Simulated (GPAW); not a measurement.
# O K ELNES/XANES of SnO2 (Cassiterite, P4_2/mnm) from DFT, part 2 of 4

Aim: the dependence of the O K near-edge features of SnO2 (Cassiterite, P4_2/mnm) on volume.

GPAW 26.7.0; X-ray absorption from dipole matrix elements to empty bands, plane-wave PAW PBE.

So far. Step 2 (Ground state of the crystal): The mesh shows a gap of 1.28 eV, so the hole is first treated in a charged cell, without the excited electron.

**4. Spectrum with FCH, O atom 3**

The holes are 5.7 Å apart. In GPAW the data set carries the hole's charge, so charge=0 means a charged cell and charge=-1 a neutral one. The excited electron is left out and a uniform background balances the charge. After the field has converged, empty bands are computed with the density fixed and the dipole matrix elements are summed.

The absorber has 3 Sn at 2.05 Å (distorted trigonal planar, site symmetry m2m).

Contents of xas.py:

```python
import numpy as np
from ase import Atoms
from ase.parallel import parprint, paropen
from gpaw import GPAW, PW, FermiDirac, Mixer, MixerDif, setup_paths
from gpaw.test import gen
setup_paths.insert(0, '.')
gen('O', name='fch1s', xcname='PBE', corehole=(1, 0, 1), write_xml=True)
from gpaw.mpi import world
world.barrier()

atoms = Atoms('Sn4O8',
    cell=[[4.738, 0, 3.1865],
     [0, 4.738, 3.1865],
     [0, -4.738, 3.1865]],
    scaled_positions=[[0.5, 0.25, 0.75],
     [0.5, 0.75, 0.25],
     [0, 0, 0],
     [0, 0.5, 0.5],
     [0.8071, 0.9429, 0.75],
     [0.8071, 0.4429, 0.25],
     [0.6929, 0, 0.3071],
     [0.6929, 0.5, 0.8071],
     [0.1929, 0.5571, 0.75],
     [0.1929, 0.0571, 0.25],
     [0.3071, 0, 0.6929],
     [0.3071, 0.5, 0.1929]],
    pbc=True)
atoms.calc = calc = GPAW(legacy_gpaw=True, mode=PW(500, force_complex_dtype=True), xc='PBE', setups={4: 'fch1s'},
    kpts={'size': (4, 4, 4), 'gamma': True}, occupations=FermiDirac(0.02),
    charge=0, mixer=Mixer(0.1, 5, 50), maxiter=150,
    convergence={'density': 0.0001, 'eigenstates': 1e-6}, txt='scf.txt')
energy = atoms.get_potential_energy() + calc.get_reference_energy()
ef = calc.get_fermi_level()
out = dict(energy=energy, fermi=ef, forces=atoms.get_forces().tolist())
parprint(f'all-electron energy {energy:.4f} eV, Fermi level {ef:.4f} eV')
ev = np.array([[calc.get_eigenvalues(k, s) for k in range(len(calc.get_ibz_k_points()))] for s in range(calc.get_number_of_spins())])
out['homo'], out['lumo'], out['counts'] = ev[ev < ef].max(), ev[ev > ef].min(), sorted(set((ev < ef).sum((0, 2)).tolist()))
out['filled'] = (ev[:, 0] < ef).sum(1).tolist()

from ase.units import Ha
from gpaw.xas import dipole_matrix_elements
nb = int(calc.get_number_of_electrons() / 2) + 88
top, nb = nb, nb + 8 + nb // 12
nscf = calc.fixed_density(kpts={'size': (5, 5, 5), 'gamma': True}, nbands=nb,
    convergence={'bands': top, 'eigenstates': 5e-3}, maxiter=60, txt='nscf.txt')
cell = atoms.cell.array
ops = [cell.T @ U.T @ np.linalg.inv(cell.T) for U in nscf.wfs.kd.symmetry.op_scc]
filled = [52]  # bands filled in the ground state, by spin
E = np.arange(-6, 34, 0.1)
fwhm = np.interp(E, [4, 25], [0.9, 3.5])
Y, X, zero, highest = 0, 0, 1e9, 1e9
for spin in range(nscf.get_number_of_spins()):
    wfs = nscf.wfs
    mine = wfs.bd.get_slice()  # this rank's bands
    A = dipole_matrix_elements(wfs.setups[4])
    eps = np.zeros((wfs.kd.nibzkpts, nb))
    d = np.zeros((3, A.shape[1], wfs.kd.nibzkpts, nb), complex)
    for kpt in wfs.kpt_u:
        if kpt.s == spin and 4 in kpt.P_ani:
            eps[kpt.k, mine] = kpt.eps_n * Ha
            d[:, :, kpt.k, mine] = (kpt.weight * wfs.nspins / 2) ** 0.5 * np.inner(A, kpt.P_ani[4])
    world.sum(eps)
    world.sum(d)
    T = np.einsum('amkn,bmkn->abkn', d, d.conj()).real
    T = sum(np.einsum('ai,ijkn,bj->abkn', R, T, R) for R in ops) / len(ops)
    empty = np.ones_like(eps, bool) & (np.arange(nb) >= filled[spin])
    zero, highest = min(zero, eps[empty].min()), min(highest, eps[:, top - 1].min())
    lines = [(eps, T, empty)] if spin == 0 else lines + [(eps, T, empty)]
for eps, T, empty in lines:
    f = np.einsum('aakn->akn', T).reshape(3, -1)
    x = eps.ravel() - zero
    w = np.interp(x, E, fwhm) / 2.35482
    g = np.exp(-0.5 * ((E[:, None] - x) / w) ** 2) / (w * (2 * np.pi) ** 0.5)
    Y = Y + (f * empty.ravel()) @ g.T
    X = X + (f * ~empty.ravel()) @ g.T
out.update(E=E.round(2).tolist(), xas=Y.tolist(), xes=X.tolist(), zero=zero, valid=highest - zero, nk=len(eps), nb=nb)
for i in range(0, len(E), 10):
    parprint(f'{E[i]:7.2f}', *(f'{v:10.3e}' for v in Y[:, i]))
import json
with paropen('out.json', 'w') as f:
    json.dump(out, f)
```

Started as:

```bash
$ OMP_NUM_THREADS=1 mpirun -n 4 gpaw python xas.py
```

Numbers of over 12 decimals in the logs are rounded to 6 here.

What it wrote:

```text
Input parameters:
  convergence: {density: 0.0001,
                eigenstates: 1e-06}
  kpts: {gamma: True,
         size: (4, 4, 4)}
  maxiter: 150
  mixer: {backend: pulay,
          beta: 0.1,
          method: separate,
          nmaxold: 5,
          weight: 50}
  mode: {ecut: 500.0,
         force_complex_dtype: True,
         name: pw}
  occupations: {fixmagmom: False,
                name: fermi-dirac,
                width: 0.02}
  setups: {4: fch1s}
  xc: PBE

Initialize ...

[... PAW data sets ...]

Reference energy: -687814.792705  # eV

Spin-paired calculation

[... convergence settings ...]
Symmetries present (total): 2
  [... symmetry matrices ...]

64 k-points: 4 x 4 x 4 Monkhorst-Pack grid + [1/8,1/8,1/8]
24 k-points in the irreducible part of the Brillouin zone
       k-points in crystal coordinates                weights
   0:     0.00000000    0.00000000    0.00000000          1/64
   1:     0.00000000    0.25000000    0.00000000          2/64
   2:     0.00000000    0.50000000    0.00000000          1/64
   3:     0.25000000   -0.25000000   -0.25000000          2/64
   4:     0.25000000   -0.25000000    0.00000000          4/64
   5:     0.25000000   -0.25000000    0.25000000          2/64
   6:     0.25000000    0.00000000    0.00000000          4/64
   7:     0.25000000    0.00000000    0.25000000          2/64
   8:     0.25000000    0.25000000   -0.25000000          2/64
   9:     0.25000000    0.25000000    0.00000000          4/64
          ...
  23:     0.50000000    0.50000000    0.50000000          1/64

Wave functions: Plane wave expansion
  Cutoff energy: 500.000 eV
  Number of coefficients (min, max): 3606, 3657
  Pulay-stress correction: 0.000000 eV/Ang^3 (de/decut=0.000000)
  Using FFTW library
  Wavefunction extrapolation:
    Improved wavefunction reuse through dual PAW basis

Occupation numbers: Fermi-Dirac:
  width: 0.0200  # eV

Eigensolver
   Davidson(niter=2)

Densities:
  Coarse grid: 30*30*30 grid
  Fine grid: 60*60*60 grid
  Total Charge: 1.000000

Density mixing:
  Method: separate
  Backend: pulay
  Linear mixing parameter: 0.1
  old densities: 5
  Width of damping distribution: 1.1
  Damping of long wavelength oscillations: 50

[... Hamiltonian set-up ...]
Number of atoms: 12
Number of atomic orbitals: 68
Number of bands in calculation: 67
Number of valence electrons: 104
Bands to converge: occupied

... initialized

Initializing position-dependent things.

Density initialized from atomic densities
Creating initial wave functions:
  67 bands from LCAO basis set

                   O

                On
                   O
           O  O
         Sn  Sn
                O
           O
           O
         Sn

Atomic positions and initial magnetic moments

Positions:
   0 Sn     2.369000   -2.369000    4.779750    ( 0.0000,  0.0000,  0.0000)
   1 Sn     2.369000    2.369000    4.779750    ( 0.0000,  0.0000,  0.0000)
   2 Sn     0.000000    0.000000    0.000000    ( 0.0000,  0.0000,  0.0000)
   3 Sn     0.000000    0.000000    3.186500    ( 0.0000,  0.0000,  0.0000)
   4 O      3.824040    0.913960    7.966250    ( 0.0000,  0.0000,  0.0000)
   5 O      3.824040    0.913960    4.779750    ( 0.0000,  0.0000,  0.0000)
   6 O      3.282960   -1.455040    3.186500    ( 0.0000,  0.0000,  0.0000)
   7 O      3.282960   -1.455040    6.373000    ( 0.0000,  0.0000,  0.0000)
   8 O      0.913960   -0.913960    4.779750    ( 0.0000,  0.0000,  0.0000)
   9 O      0.913960   -0.913960    1.593250    ( 0.0000,  0.0000,  0.0000)
  10 O      1.455040   -3.282960    3.186500    ( 0.0000,  0.0000,  0.0000)
  11 O      1.455040    1.455040    3.186500    ( 0.0000,  0.0000,  0.0000)

Unit cell:
           periodic     x           y           z      points  spacing
  1. axis:    yes    4.738000    0.000000    3.186500    30     0.1579
  2. axis:    yes    0.000000    4.738000    3.186500    30     0.1539
  3. axis:    yes    0.000000   -4.738000    3.186500    30     0.1539

  Lengths:   5.709853   5.709853   5.709853
  Angles:  112.155089  71.853814  71.853814

Effective grid spacing dv^(1/3) = 0.1743

iter:   1  -114.497628
iter:   2  -107.434396   -0.77  -0.91
iter:   3   -98.739802   -0.38  -1.01
iter:   4   -98.742881   -1.44  -1.37
iter:   5   -98.688933   -1.89  -1.50
iter:   6   -98.608729   -2.05  -1.97
iter:   7   -98.554317   -2.87  -2.29
iter:   8   -98.548445   -4.03  -2.45
iter:   9   -98.545550c  -3.59  -2.57
iter:  10   -98.543862c  -4.19  -3.04
iter:  11   -98.543827c  -5.38  -3.41
iter:  12   -98.543818c  -5.97  -3.47
iter:  13   -98.543807c  -5.96  -3.58
iter:  14   -98.543802c  -6.62c -3.73
iter:  15   -98.543801c  -6.53c -3.82
iter:  16   -98.543792c  -6.67c -3.94
iter:  17   -98.543791c  -7.19c -4.49c

Converged after 17 iterations.

Dipole moment: (0.379936, -0.178648, 0.718533) |e|*Ang

Energy contributions relative to reference atoms: (reference = -687814.792705)

Kinetic:       +115.138636
Potential:     -117.787682
External:        +0.000000
XC:             -94.901787
Entropy (-ST):   -0.000000
Local:           -0.992957
SIC:             +0.000000
--------------------------
Free energy:    -98.543791
Extrapolated:   -98.543791

Showing only first 2 kpts
 Kpt  Band  Eigenvalues  Occupancy
  0    50      5.50554    2.00000
  0    51      6.16344    2.00000
  0    52      7.07723    0.00000
  0    53     10.65876    0.00000

  1    50      5.55746    2.00000
  1    51      5.98869    2.00000
  1    52      8.37474    0.00000
[...]
Fermi level: 6.61537

Gap: 0.914 eV
Transition (v -> c):
  (s=0, k=0, n=51, [0.00, 0.00, 0.00]) -> (s=0, k=0, n=52, [0.00, 0.00, 0.00])
No difference between direct/indirect transitions

Forces in eV/Ang:
  0 Sn   -2.14355    2.14355    0.00009
  1 Sn   -0.09087    0.09087    0.00007
  2 Sn    1.61523   -1.61523    2.60804
  3 Sn    1.61515   -1.61515   -2.60763
  4 O    -0.47376    0.47376   -0.00176
  5 O    -0.19232    0.19232   -0.00071
  6 O     0.30543    0.14935    0.13791
  7 O     0.30562    0.14900   -0.13803
  8 O    -0.84901    0.84901    0.00071
  9 O     0.20489   -0.20489    0.00075
 10 O    -0.14935   -0.30543    0.13791
 11 O    -0.14900   -0.30562   -0.13803
Scalar-relativistic atomic PBE calculation for O (Oxygen, Z=8)
Core hole in 1s state (1s occupation: 1.0)
300 radial gridpoints.
|------------------------------------------------|
|------------------------------------------------|
[... the atom generator's iteration count ...]

Energy contributions:
-------------------------
Kinetic:      +54.482386
XC:            -6.221029
Potential:   -102.872811
-------------------------
Total:        -54.611454

state      eigenvalue         ekin         rmax
-----------------------------------------------
1s^1.0 :   -21.894578    30.998381        0.126
2s^2.0 :    -1.608483     4.112072        0.796
2p^4.0 :    -1.062351     3.814965        0.685
-----------------------------------------------
(units: Bohr and Hartree)

Generating PAW setup
Kinetic energy of the core from tauc = 31.023928
Cutoffs:
rc(s)=1.300
rc(p)=1.130
rc(d)=1.170
rc(vbar)=1.300
rc(comp)=1.260
rc(nct)=1.300

Kinetic energy of the core states: 30.998381
Charge: 1.0
Core electrons: 1.0
Valence electrons: 6.0
Pseudo-core charge: 0.000187
Shape function alpha=6.299
Pseudo-electron charge 5.288669
state    eigenvalue         norm
--------------------------------
2s(2) :    -1.608483     1.066038
*s    :    -0.608483
2p(4) :    -1.062351     0.789101
*p    :    -0.062351
*d    :     0.000000
--------------------------------

Diagonalizing with gridspacing h=0.050

state   all-electron     PAW
-------------------------------
2s:      -1.608483    -1.609927
2p:      -1.062351    -1.068630
*d:                   -0.061610
*f:                   -0.013338
-------------------------------
all-electron energy -687913.3365 eV, Fermi level 6.6154 eV
[...]
31.00  7.239e-05  7.239e-05  7.100e-05
  32.00  8.098e-05  8.098e-05  7.514e-05
  33.00  8.015e-05  8.015e-05  6.617e-05
```

Run time: 2.5 min. Hardware: 4 MPI ranks of Arm Neoverse V1, shared host; peak memory 0.46 GiB.

The O K spectrum, O atom 3, full core hole (charged cell) (energy from the lowest empty level; intensity scaled to a mean of 1 over the first 20 eV; polarised curves are means over the symmetry-equivalent atoms):

```
E (eV)  isotropic  ε ⊥ c  ε ∥ c
 -2.00       0.00   0.00   0.00
 -1.25       0.00   0.00   0.00
 -0.50       0.00   0.00   0.00
  0.25       0.01   0.01   0.01
  1.00       0.06   0.06   0.07
  1.75       0.24   0.21   0.30
  2.50       0.64   0.56   0.79
  3.25       1.49   1.30   1.86
  4.00       2.21   1.47   3.69
  4.75       1.73   1.09   3.01
  5.50       0.90   0.73   1.22
  6.25       0.69   0.68   0.69
  7.00       1.18   1.03   1.47
  7.75       1.54   1.39   1.82
  8.50       1.86   1.73   2.11
  9.25       2.62   2.72   2.42
 10.00       2.59   3.05   1.66
 10.75       2.00   2.47   1.05
 11.50       1.43   1.67   0.93
 12.25       0.81   0.87   0.68
 13.00       0.45   0.45   0.43
 13.75       0.34   0.36   0.29
 14.50       0.30   0.34   0.22
 15.25       0.30   0.33   0.24
 16.00       0.36   0.36   0.34
 16.75       0.45   0.45   0.45
 17.50       0.55   0.57   0.52
 18.25       0.63   0.68   0.54
 19.00       0.67   0.74   0.55
 19.75       0.67   0.73   0.56
 20.50       0.66   0.70   0.57
 21.25       0.67   0.71   0.60
 22.00       0.72   0.75   0.67
 22.75       0.78   0.79   0.78
 23.50       0.85   0.80   0.95
 24.25       0.91   0.79   1.15
 25.00       0.99   0.80   1.36
 25.75       1.06   0.84   1.50
 26.50       1.09   0.87   1.53
 27.25       1.07   0.89   1.43
 28.00       1.02   0.89   1.27
 28.75       0.98   0.91   1.12
 29.50       1.02   0.99   1.08
 30.25       1.14   1.13   1.15
 31.00       1.29   1.30   1.28
 31.75       1.40   1.43   1.35
```

Main maxima below 24 eV (height): 4.2 eV (2.28) and 9.6 eV (2.75). A K edge sees empty p states on the absorber.

The hole costs E(hole) − E(ground) = 530.35 eV, and the lowest empty level of the hole cell on the spectrum's mesh lies at 7.08 eV, which puts the zero at 537.43 eV. One term is added: -8.91 eV, since the hole is spin-paired here and a spin-polarised one costs that much less in the free atom (computed apart). The photon energy is then 528.52 eV. The functional and the charged cell's background leave an error of a few eV in such absolute values.

**5. Reference energy of the supercell**

The cell changes for the next run, so it gets a reference energy of its own.

The cell differs from the one that the last finished run ended in (a 5.710 → 5.593 Å, b 5.710 → 5.593 Å, c 5.710 → 5.593 Å).

Contents of scf.py:

```python
import numpy as np
from ase import Atoms
from ase.parallel import parprint, paropen
from gpaw import GPAW, PW, FermiDirac, Mixer, MixerDif, setup_paths
from gpaw.test import gen
setup_paths.insert(0, '.')
gen('O', name='nch1s', xcname='PBE', corehole=(1, 0, 0), write_xml=True)
from gpaw.mpi import world
world.barrier()

atoms = Atoms('Sn4O8',
    cell=[[4.64127898, 0, 3.12145114],
     [0, 4.64127898, 3.12145114],
     [0, -4.64127898, 3.12145114]],
    scaled_positions=[[0.5, 0.25, 0.75],
     [0.5, 0.75, 0.25],
     [0, 0, 0],
     [0, 0.5, 0.5],
     [0.8071, 0.9429, 0.75],
     [0.8071, 0.4429, 0.25],
     [0.6929, 0, 0.3071],
     [0.6929, 0.5, 0.8071],
     [0.1929, 0.5571, 0.75],
     [0.1929, 0.0571, 0.25],
     [0.3071, 0, 0.6929],
     [0.3071, 0.5, 0.1929]],
    pbc=True)
atoms.calc = calc = GPAW(legacy_gpaw=True, mode=PW(500, force_complex_dtype=True), xc='PBE', setups={4: 'nch1s'},
    kpts={'size': (4, 4, 4), 'gamma': True}, occupations=FermiDirac(0.02),
    charge=0, mixer=Mixer(0.1, 5, 50), maxiter=150,
    convergence={'density': 0.0001, 'eigenstates': 1e-6}, txt='scf.txt')
energy = atoms.get_potential_energy() + calc.get_reference_energy()
ef = calc.get_fermi_level()
out = dict(energy=energy, fermi=ef, forces=atoms.get_forces().tolist())
parprint(f'all-electron energy {energy:.4f} eV, Fermi level {ef:.4f} eV')
ev = np.array([[calc.get_eigenvalues(k, s) for k in range(len(calc.get_ibz_k_points()))] for s in range(calc.get_number_of_spins())])
out['homo'], out['lumo'], out['counts'] = ev[ev < ef].max(), ev[ev > ef].min(), sorted(set((ev < ef).sum((0, 2)).tolist()))
out['filled'] = (ev[:, 0] < ef).sum(1).tolist()
import json
with paropen('out.json', 'w') as f:
    json.dump(out, f)
```

Started as:

```bash
$ OMP_NUM_THREADS=1 mpirun -n 4 gpaw python scf.py
```

What it wrote:

```text
Input parameters:
  convergence: {density: 0.0001,
                eigenstates: 1e-06}
  kpts: {gamma: True,
         size: (4, 4, 4)}
  maxiter: 150
  mixer: {backend: pulay,
          beta: 0.1,
          method: separate,
          nmaxold: 5,
          weight: 50}
  mode: {ecut: 500.0,
         force_complex_dtype: True,
         name: pw}
  occupations: {fixmagmom: False,
                name: fermi-dirac,
[...]
2s(2) :    -0.880545     1.081993
*s    :     0.119455
2p(4) :    -0.331818     0.878848
*p    :     0.668182
*d    :     0.000000
--------------------------------

Diagonalizing with gridspacing h=0.050

state   all-electron     PAW
-------------------------------
2s:      -0.880545    -0.881653
2p:      -0.331818    -0.335594
*d:                    0.049820
*f:                    0.077145
-------------------------------
all-electron energy -688442.7083 eV, Fermi level 7.5539 eV
[key lines of the parts left out:]
Converged after 12 iterations.
Dipole moment: (-0.000000, 0.000023, 0.000013) |e|*Ang
Free energy:    -73.116586
Fermi level: 7.55385
```

The job ended after 38 s (4 MPI ranks; peak memory 0.28 GiB; 2.5 min of CPU time).

Reference energy: -688442.708 eV with the cores included.

**6. Spectrum with FCH, O atom 3**

Shorter bonds are expected to push antibonding states and scattering resonances up, and longer ones down; the cell is scaled to test that.

Changed against the first core-hole run: volume scale from 1 to 0.94.

xas.py: that of step 4 with these lines changed.

```diff
@@ -11,5 +11,5 @@
 atoms = Atoms('Sn4O8',
-    cell=[[4.738, 0, 3.1865],
-     [0, 4.738, 3.1865],
-     [0, -4.738, 3.1865]],
+    cell=[[4.64127898, 0, 3.12145114],
+     [0, 4.64127898, 3.12145114],
+     [0, -4.64127898, 3.12145114]],
     scaled_positions=[[0.5, 0.25, 0.75],
@@ -41,3 +41,3 @@
 from gpaw.xas import dipole_matrix_elements
-nb = int(calc.get_number_of_electrons() / 2) + 88
+nb = int(calc.get_number_of_electrons() / 2) + 83
 top, nb = nb, nb + 8 + nb // 12
```

Started as:

```bash
$ OMP_NUM_THREADS=1 mpirun -n 4 gpaw python xas.py
```

What it wrote:

```text
Input parameters:
  convergence: {density: 0.0001,
                eigenstates: 1e-06}
  kpts: {gamma: True,
         size: (4, 4, 4)}
  maxiter: 150
  mixer: {backend: pulay,
          beta: 0.1,
          method: separate,
          nmaxold: 5,
          weight: 50}
  mode: {ecut: 500.0,
         force_complex_dtype: True,
         name: pw}
  occupations: {fixmagmom: False,
                name: fermi-dirac,
[...]
*p    :    -0.062351
*d    :     0.000000
--------------------------------

Diagonalizing with gridspacing h=0.050

state   all-electron     PAW
-------------------------------
2s:      -1.608483    -1.609927
2p:      -1.062351    -1.068630
*d:                   -0.061610
*f:                   -0.013338
-------------------------------
all-electron energy -687913.0869 eV, Fermi level 7.8887 eV
[...]
32.00  7.747e-05  7.747e-05  7.699e-05
  33.00  8.260e-05  8.260e-05  7.490e-05
[key lines of the parts left out:]
Converged after 15 iterations.
Dipole moment: (0.380676, -0.170121, 0.728435) |e|*Ang
Free energy:    -98.294191
Fermi level: 7.88870
```

Run time: 2.1 min. Hardware: 4 MPI ranks; peak memory 0.44 GiB.

```
E (eV)  first run  this run
  -2.0       0.00      0.00
  -1.0       0.00      0.00
   0.0       0.00      0.00
   1.0       0.06      0.06
   2.0       0.37      0.38
   3.0       1.19      1.19
   4.0       2.21      2.21
   5.0       1.39      1.47
   6.0       0.65      0.86
   7.0       1.18      1.28
   8.0       1.60      1.53
   9.0       2.39      2.52
  10.0       2.59      2.58
  11.0       1.81      1.65
  12.0       1.00      0.74
  13.0       0.45      0.38
  14.0       0.32      0.32
  15.0       0.29      0.30
  16.0       0.36      0.36
  17.0       0.49      0.49
  18.0       0.61      0.62
  19.0       0.67      0.68
  20.0       0.66      0.64
  21.0       0.66      0.62
  22.0       0.72      0.67
  23.0       0.81      0.75
  24.0       0.89      0.82
  25.0       0.99      0.90
  26.0       1.08      0.99
  27.0       1.08      1.03
  28.0       1.02      0.99
  29.0       0.99      0.94
  30.0       1.09      0.99
  31.0       1.29      1.16
  32.0       1.42      1.35
```

Against the first run the r.m.s. difference is 8 %. The highest intensity below 16 eV goes from 9.6 eV (2.75) to 9.5 eV (2.83).

The photon energy of the zero moves by +0.71 eV.

(Continued in part 3 of 4.)

[Banner, clock and machine lines of the logs are left out without a mark of their own.]

[Logs are printed without paths, hosts, clocks, repeated set-up lines and the standing remarks that a program may print on its own settings, such as how far it seeks lower states.]

[Hosts, paths, dates, database ids (printed as entryN), source tags and the programs' standing remarks are cut or masked in the printed files.]

[Lists of maxima count a maximum above −3 eV only where it reaches 4 % of the highest in the window and stands out from its surroundings by 2 % of it (1.5 % where it reaches 55 %); shoulders and weaker maxima are passed over, and of the rest the first, up to two pre-edge ones and the few strongest are named.]
